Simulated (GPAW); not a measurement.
# BaBr2 (2H monolayer): G0W0 on several meshes in GPAW

Wanted: mesh dependence and cost of G0W0 for BaBr2 (2H monolayer).

Main program and level: GPAW 26.7.0; PBE and many-body steps on it, plane waves.

Most raw output is cut from this account.

## Step 1: Set-up

The cell holds 3 atoms: 1 Ba and 2 Br. Its edges and angles: a = 4.687 Å, b = 4.687 Å, c = 15.200 Å, α = 90.0°, β = 90.0°, γ = 120.0°. Vacuum lies along c.

Structure file:

```xyz
3
Lattice="4.6868 0.0000 0.0000 -2.3434 4.0589 0.0000 0.0000 0.0000 15.2000" Properties=species:S:1:pos:R:3
Ba    0.0000    2.7059    7.6000
Br    2.3434    1.3530    9.4412
Br    2.3434    1.3530    5.7588
```

The structure was relaxed with PBE. The runs that relaxed it are not among those shown. Spin-orbit coupling is left out unless a step names it.

## Step 2: Empty states on the mesh, 6×6×1 mesh, 479 bands

This step: GPAW 26.7.0; DFT, PBE, plane waves, PAW.

The sums over transitions need many empty states on a uniform mesh; this step solves for them.

run.py

```python
import json
import numpy as np
from gpaw.mpi import world
from gpaw import GPAW

calc = GPAW('gs.gpw').fixed_density(kpts={'size': (6, 6, 1), 'gamma': True},
    parallel={'domain': 1, 'band': 1},
    txt='nscf.txt')
calc.diagonalize_full_hamiltonian(nbands=479)
calc.write('full.gpw', mode='all')
res = {}
kpts = calc.get_ibz_k_points()
res['kpts'] = kpts
res['eigenvalues'] = [calc.get_eigenvalues(kpt=k) for k in range(len(kpts))]
res['n_electrons'] = calc.get_number_of_electrons()

if world.rank == 0:
    with open('result.json', 'w') as f:
        json.dump(res, f, default=lambda x: x.tolist())
```

The run is started by

```bash
$ mpirun -n 7 gpaw python run.py
```

The job ended after 3.9 min (7 MPI ranks of Arm Neoverse V1, shared host; peak memory 18 GiB).

Numbers from this step:

```
gap                                                           : 4.219 eV
k of the valence top                                          : 0.1667, 0, 0
k of the conduction bottom                                    : 0.5, 0.5, 0
least direct gap                                              : 4.281 eV
k points computed                                             : 7
lowest point of the top converged band, above the valence top : 80.8830 eV
```

On this mesh the gap is 4.219 eV.

## Step 3: 6×6×1

G0W0 replaces the xc potential by the self-energy, built once from these orbitals. Only a window of levels is corrected, while the sums run over the empty bands that the input names.

This step: G0W0 on PBE, plane waves, PAW.

run.py

```python
import json
import numpy as np
from gpaw.mpi import world
from gpaw.response.g0w0 import G0W0

gw = G0W0('full.gpw',
    filename='gw',
    kpts=[0, 1, 3, 6],
    bands=(10, 14),
    ecut=48,
    nbands=218,
    truncation='2D',
    integrate_gamma='sphere',
    q0_correction=True,
    frequencies={'type': 'nonlinear', 'domega0': 0.15, 'omega2': 15.0},
    eta=0.1,
    nblocksmax=True)
gw.calculate()
res = {mode: {k: v for k, v in r.items() if k != 'sigma_eskwn'}
       for mode, r in gw.all_results.items()}

if world.rank == 0:
    with open('result.json', 'w') as f:
        json.dump(res, f, default=lambda x: x.tolist())
```

The run is started by

```bash
$ mpirun -n 8 gpaw python run.py
```

Wall time 1.7 min (8 MPI ranks); peak memory 3.5 GiB; 14 min of CPU time.

This step gave:

- G0W0 gap on the mesh: 6.825 eV
- least direct G0W0 gap on the computed points: 6.856 eV
- Z at the valence top: 0.8102
- Z at the conduction bottom: 0.8597
- starting gap on the mesh: 4.219 eV
- k of the valence top: 0.1667, 0, 0
- k of the conduction bottom: 0, 0, 0

The gap on the mesh goes from 4.22 eV to 6.83 eV, a correction of +2.61 eV.

## Step 4: Empty states on the mesh, 3×3×1 mesh, 228 bands

This step: DFT, PBE, plane waves, PAW.

run.py

```python
import json
import numpy as np
from gpaw.mpi import world
from gpaw import GPAW

calc = GPAW('gs.gpw').fixed_density(kpts={'size': (3, 3, 1), 'gamma': True},
    nbands=266,
    convergence={'bands': 228},
    txt='nscf.txt')
calc.write('full.gpw', mode='all')
res = {}
kpts = calc.get_ibz_k_points()
res['kpts'] = kpts
res['eigenvalues'] = [calc.get_eigenvalues(kpt=k) for k in range(len(kpts))]
res['n_electrons'] = calc.get_number_of_electrons()

if world.rank == 0:
    with open('result.json', 'w') as f:
        json.dump(res, f, default=lambda x: x.tolist())
```

The run is started by

```bash
$ mpirun -n 8 gpaw python run.py
```

Elapsed: 33 s, on 8 MPI ranks; peak memory 1.5 GiB.

This step gave:

| Item | Value |
| --- | --- |
| gap | 4.268 eV |
| k of the valence top | 0, 0, 0 |
| k of the conduction bottom | 0.3333, 0, 0 |
| least direct gap | 4.281 eV |
| k points computed | 3 |
| lowest point of the top converged band, above the valence top | 49.59 eV |

On this mesh the gap is 4.268 eV.

## Step 5: 3×3×1

This step: G0W0 on PBE, plane waves, PAW.

run.py

```python
import json
import numpy as np
from gpaw.mpi import world
from gpaw.response.g0w0 import G0W0

gw = G0W0('full.gpw',
    filename='gw',
    kpts=[0, 1],
    bands=(10, 14),
    ecut=48,
    nbands=218,
    truncation='2D',
    integrate_gamma='sphere',
    q0_correction=True,
    frequencies={'type': 'nonlinear', 'domega0': 0.15, 'omega2': 15.0},
    eta=0.1,
    nblocksmax=True)
gw.calculate()
res = {mode: {k: v for k, v in r.items() if k != 'sigma_eskwn'}
       for mode, r in gw.all_results.items()}

if world.rank == 0:
    with open('result.json', 'w') as f:
        json.dump(res, f, default=lambda x: x.tolist())
```

The run is started by

```bash
$ mpirun -n 8 gpaw python run.py
```

Run time: 23 s. Hardware: 8 MPI ranks; peak memory 3.2 GiB.

This step gave:

- G0W0 gap on the points computed: 6.748 eV
- least direct G0W0 gap on the computed points: 6.784 eV
- Z at the valence top: 0.8029
- Z at the conduction bottom: 0.8624
- starting gap on the mesh: 4.268 eV
- k of the valence top: 0.3333, 0, 0
- k of the conduction bottom: 0, 0, 0

Against G0W0 in GPAW (6×6×1 mesh, 218 bands, screening to 48 eV, full frequency, Hilbert transform), the gap moves by −0.077 eV.

## Step 6: The runs together

Times are wall times on 8 MPI ranks of Arm Neoverse V1, shared host, good to a factor of about two.

```csv
run,mesh,bands,screening cutoff (eV),DFT gap (eV),gap on the mesh (eV),direct (eV),time
6×6×1,6×6×1,218,48,4.219,6.825,6.856,1.7 min
3×3×1,3×3×1,218,48,4.268,6.748,6.784,23 s
```

## Step 7: Results

```json
{"6×6×1": "6.825 eV", "3×3×1": "6.748 eV", "known limits": "not at the basis limit; no spin-orbit coupling"}
```

3×3×1: −0.077 eV against 6×6×1, +0.049 eV of it in the start. Bands and cutoff are finite, so the gap is not at the basis limit. The miss can reach some tenths of an eV and take either sign; the mesh is an error of its own. These stock PAW sets were not made for GW; the filled d or f shell of Br lies in the frozen core, which bears on start and correction. The many-body steps are scalar-relativistic: spin-orbit coupling is not in them.

[Paths, hosts, dates, memory and timing lines, banners, echoed tables and standing remarks are left out of the program output.]

[Logs are printed without paths, hosts, clocks, repeated set-up lines and the standing remarks that a program may print on its own settings, such as how far it seeks lower states.]

[Runs of the session that timed out or met a known fault of the program may be left out.]

[Hosts, paths, dates, database ids (printed as entryN), source tags and the programs' standing remarks are cut or masked in the printed files.]
